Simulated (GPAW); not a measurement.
# Work function of 2H-WSeTe monolayer at several levels, part 2 of 2

Wanted: work functions and dipole of 2H-WSeTe monolayer, with the cost of each level. Where a layer proves gapped, the work function hangs on where the smearing puts the Fermi level, and the band edges take its place.

GPAW 26.7.0; GPAW, PAW setups; layer in a repeated cell with vacuum, relaxation of atoms and in-plane cell (the session's first sound run).

So far, upper work function (eV): step 3 (the slab's potential, PBE, GPAW) 4.60; step 5 (LDA) 4.88; step 6 (revPBE) 4.50; step 7 (RPBE) 4.50; step 8 (GPAW, PAW setups) 4.85.

### 9. Real-space grid: mode = "fd"

Level of this step: GPAW, PAW setups; slab in vacuum (GPAW).

A real-space grid is a second complete basis, so it checks the plane-wave result.

run.py reads:

```python
import json
import numpy as np
from ase import Atoms
from gpaw import GPAW

slab = Atoms(
    ['Te', 'W', 'Se'],
    positions=[
        [0.00000, 1.98181, 9.00000],
        [0.00000, 0.00000, 10.86944],
        [0.00000, 1.98181, 12.49548]],
    cell=[[3.43259, -0.0, 0.0], [-1.7163, 2.97272, 0.0], [0.0, 0.0, 21.4955]],
    pbc=[True, True, False])

slab.calc = GPAW(mode='fd', h=0.18, xc='PBE', kpts={'size': (9, 9, 1), 'gamma': True},
                 occupations={'name': 'fermi-dirac', 'width': 0.05}, nbands='160%',
                 convergence={'density': 1e-05}, maxiter=200,
                 poissonsolver={'dipolelayer': 'xy'},
                 symmetry={'tolerance': 1e-3}, txt='slab.txt')
result = {}
energy = slab.get_potential_energy()
fermi = slab.calc.get_fermi_level()
v = slab.calc.get_electrostatic_potential().mean((0, 1)) - fermi
n = slab.calc.get_pseudo_density().mean((0, 1))
L = slab.cell[2, 2]
z = np.arange(len(v)) * L / len(v)
low, high = slab.positions[:, 2].min(), slab.positions[:, 2].max()
below, above = np.interp([low - 6.8, high + 6.8], z, v)
slopes = [np.interp(x, z, np.gradient(v, z)) for x in (low - 6.8, high + 6.8)]
eps = np.array([[slab.calc.get_eigenvalues(k, s) for k in range(len(slab.calc.get_ibz_k_points()))]
                for s in range(slab.calc.get_number_of_spins())]) - fermi
top, bottom = eps[eps < 0].max(), eps[eps > 0].min()
dipole = slab.get_dipole_moment()[2]
print(f'energy {energy:.4f} eV, Fermi level {fermi:.4f} eV, dipole {dipole:.5f} e A')
print(f'potential 6.8 A off the faces, from the Fermi level: lower {below:.4f} eV, upper {above:.4f} eV')
print(f'slope of the potential there: lower {slopes[0]:.5f}, upper {slopes[1]:.5f} eV/A')
print(f'nearest levels on the mesh: {top:.4f} and {bottom:.4f} eV')
print('magnetic moment', round(slab.get_magnetic_moment(), 3))
result.update(energy=energy, fermi=fermi, dipole=dipole, below=below, above=above, slopes=slopes, edges=[top, bottom],
              z=z.tolist(), v=v.tolist(), n=n.tolist(), positions=slab.positions.tolist(),
              forces=slab.get_forces(apply_constraint=False).tolist(), moments=slab.get_magnetic_moments().tolist())
json.dump(result, open('result.json', 'w'))
```

On the command line:

```bash
OMP_NUM_THREADS=1 OPENBLAS_NUM_THREADS=1 python run.py
```

The program printed:

```text
energy -19.1257 eV, Fermi level -4.2649 eV, dipole -0.03828 e A
potential 6.8 A off the faces, from the Fermi level: lower 3.9257 eV, upper 4.6041 eV
slope of the potential there: lower -0.00000, upper 0.00000 eV/A
nearest levels on the mesh: -0.6782 and 0.6807 eV
magnetic moment 0.0
```

Elapsed: 62 s, on 1 thread of Arm Neoverse V1, shared host; peak memory 0.39 GiB.

Numbers from this step:

* dipole along the normal: -0.03828 e·Å
* levels nearest the Fermi level on the mesh: -0.6782, 0.6807 eV from the Fermi level
* upper work function: 4.604 eV
* lower work function: 3.926 eV
* upper ionisation energy: 5.282 eV

The highest filled level lies 0.678 eV under the Fermi level, so the ionisation energy from the upper face is 4.604 + 0.678 = 5.282 eV, against 5.281 eV in the base run.

### 10. Atomic orbitals: mode = "lcao"

Atom-centred orbitals end a few angstrom from the surface, which tests how much the density's tail matters.

Changes to run.py since step 9:

```diff
@@ -14,4 +14,4 @@
 
-slab.calc = GPAW(mode='fd', h=0.18, xc='PBE', kpts={'size': (9, 9, 1), 'gamma': True},
-                 occupations={'name': 'fermi-dirac', 'width': 0.05}, nbands='160%',
+slab.calc = GPAW(mode='lcao', basis='dzp', h=0.18, xc='PBE', kpts={'size': (9, 9, 1), 'gamma': True},
+                 occupations={'name': 'fermi-dirac', 'width': 0.05}, nbands='120%',
                  convergence={'density': 1e-05}, maxiter=200,
```

The program printed:

```text
energy -18.1422 eV, Fermi level -4.1375 eV, dipole -0.04416 e A
potential 6.8 A off the faces, from the Fermi level: lower 3.7461 eV, upper 4.5288 eV
slope of the potential there: lower 0.00000, upper 0.00000 eV/A
nearest levels on the mesh: -0.6762 and 0.6762 eV
magnetic moment 0.0
```

Run time: 49 s. Hardware: 1 thread; peak memory 0.27 GiB.

This step gave:

- dipole along the normal: -0.04416 e·Å
- levels nearest the Fermi level on the mesh: -0.6762, 0.6762 eV from the Fermi level
- upper work function: 4.529 eV
- lower work function: 3.746 eV
- upper ionisation energy: 5.205 eV

The highest filled level lies 0.676 eV under the Fermi level, so the ionisation energy from the upper face is 4.529 + 0.676 = 5.205 eV, against 5.281 eV in the base run.

### 11. Cost and result by level

Times are for 1 thread of Arm Neoverse V1, shared host. Results by setting:

```csv
no.,run,upper ionisation energy (eV),time,memory (GiB)
1,pw,5.281,20 s,0.19
2,vdW DF2,5.662,29 s,0.32
3,LDA,5.553,19 s,0.19
4,revPBE,5.177,21 s,0.19
5,RPBE,5.177,21 s,0.19
6,optPBE vdW,5.525,30 s,0.33
7,fd,5.282,62 s,0.39
8,lcao,5.205,49 s,0.27
```

### 12. Side by side

Results and costs are gathered.

This step: comparison of work functions, dipole and cost (GPAW 26.7.0).

Ladder, by row:

```csv
step,code,"work function, upper (eV)","work function, lower (eV)",dipole (e Å),wall time (s),peak memory (GiB),threads
pw,GPAW,4.603,3.923,-0.03858,20.02,0.19,1
vdW-DF2,GPAW,5.01,4.277,-0.04157,28.7,0.32,1
LDA,GPAW,4.882,4.213,-0.03796,19.08,0.19,1
revPBE,GPAW,4.498,3.814,-0.03876,20.8,0.19,1
RPBE,GPAW,4.498,3.808,-0.03915,20.73,0.19,1
optPBE-vdW,GPAW,4.847,4.141,-0.04005,30.1,0.33,1
fd,GPAW,4.604,3.926,-0.03828,61.94,0.39,1
lcao,GPAW,4.529,3.746,-0.04416,48.82,0.27,1
```

### 13. Outcome

```json
{
 "work function, upper and lower face (Fermi level placed in the gap by the smearing)": "4.603 and 3.923 eV",
 "ionisation energy from the upper face (highest filled level on the mesh)": "5.28 eV",
 "electron affinity from the upper face (lowest empty Kohn-Sham level on the mesh)": "3.92 eV",
 "dipole along the normal": "-0.0386 e Å"
}
```

What this shows: With plane waves and PBE the ionisation energy from the upper face is 5.28 eV and the Kohn-Sham electron affinity 3.92 eV. The two faces differ by 0.68 eV, the step that the slab's dipole makes (e p/(ε0 A) gives 0.68 eV), so the dipole layer is needed. The levels nearest the Fermi level on the mesh lie 1.36 eV apart, so the slab is gapped there: the smearing puts the Fermi level inside the gap, and from either face the ionisation energy is the work function plus 0.68 eV. Both are Kohn-Sham levels on the mesh, and semilocal gaps are too small, so the affinity tends to come out too large and the ionisation energy too small. Work functions of a gapped slab move with the place of the Fermi level in the gap; over the runs without a planted fault the highest filled level on the mesh lies 5.18 (revPBE) to 5.66 eV (vdW-DF2) under the upper vacuum level. With elements this heavy, spin-orbit coupling can move band edges by tenths of an eV. The relaxation of atoms and cell ran in a fully periodic cell without the dipole layer, so the atoms of this polar layer felt a small spurious field. The layer's cell and atoms come from the relaxation; spin-orbit coupling and temperature are left out.

[Logs are printed without paths, hosts, clocks, repeated set-up lines and the standing remarks that a program may print on its own settings, such as how far it seeks lower states.]

[Hosts, paths, dates, database ids (printed as entryN), source tags and the programs' standing remarks are cut or masked in the printed files.]
